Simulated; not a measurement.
A series of runs on ZrS2 (1T monolayer).

The cell holds 3 atoms: 1 Zr and 2 S. Its edges and angles: a = 3.611 Å, b = 3.611 Å, c = 28.900 Å, α = 90.0°, β = 90.0°, γ = 120.0°. Vacuum lies along c.

```
Zr S
1.0
     3.61101    0.00000    0.00000
    -1.80551    3.12723    0.00000
     0.00000    0.00000   28.90000
Zr S
1 2
Direct
  0.00000 0.00000 0.50000
  0.33333 0.66667 0.54972
  0.66667 0.33333 0.45028
```

The structure was relaxed with LDA. The runs that relaxed it are not among those shown. PAW set soft_2, made with PBE.

G0W0 on LDA, 6×6×1 mesh, default PAW files, bands and screening cutoff raised together. Program: an electronic-structure code.

```tsv
run	1000 / bands	G0W0 gap (eV)
1582 bands, 165 eV	0.6321	2.226
409 bands, 66 eV	2.445	2.079
152 bands, 33 eV	6.579	2.025
```

**Question.** Fit the values against 1000 / bands by a straight line and predict the withheld run, 866 bands, 110 eV (1000 / bands = 1.155). How good is the prediction?

Least squares: the means are x = 3.219 and y = 2.110 eV; Σ(x − x̄)(y − ȳ) = -0.5601 and Σ(x − x̄)² = 18.58, so the slope is -0.03015.

G0W0: 2.207 −0.0301 x eV, with an r.m.s. residual of 0.039 eV. It predicts 2.172 eV; the run gave 2.172 eV, a miss of +0.000 eV, 0 % of the range of the series. The miss is well under the scatter of the fit, which is partly luck.

With all rows in place the slope between neighbours lies between -0.1024 and -0.01312, so the series is no line and its intercept is not to be trusted; the two rows nearest to it give 2.290 eV.

Limits: not at the basis limit; coarse mesh for a sheet; no spin-orbit coupling.

Measured cost of this study's runs, whether or not they are used above (G0W0, LDA, ZrS2, 3 atoms, k-mesh 6×6×1, cutoff 420 eV, contour deformation), all on 1 × NVIDIA H100 80GB HBM3 (shared by up to 6 runs) with 3 threads of AMD EPYC 7R13 (Zen 3), shared host:

| empty bands | screening cutoff | wall time |
| --- | --- | --- |
| 854 | 110 eV | 43 s |
| 397 | 66 eV | 21 s |
| 140 | 33 eV | 11 s |
| 1570 | 165 eV | 1.8 min |

[Paths, hosts, dates, memory and timing lines, banners, echoed tables and standing remarks are left out of the program output.]

[Logs are printed without paths, hosts, clocks, repeated set-up lines and the standing remarks that a program may print on its own settings, such as how far it seeks lower states.]

[Runs of the session that timed out or met a known fault of the program may be left out.]

[Cells called generated may have been cut or substituted from an entry of the Crystallography Open Database or the Materials Project.]

[Hosts, paths, dates, database ids (printed as entryN), source tags and the programs' standing remarks are cut or masked in the printed files.]
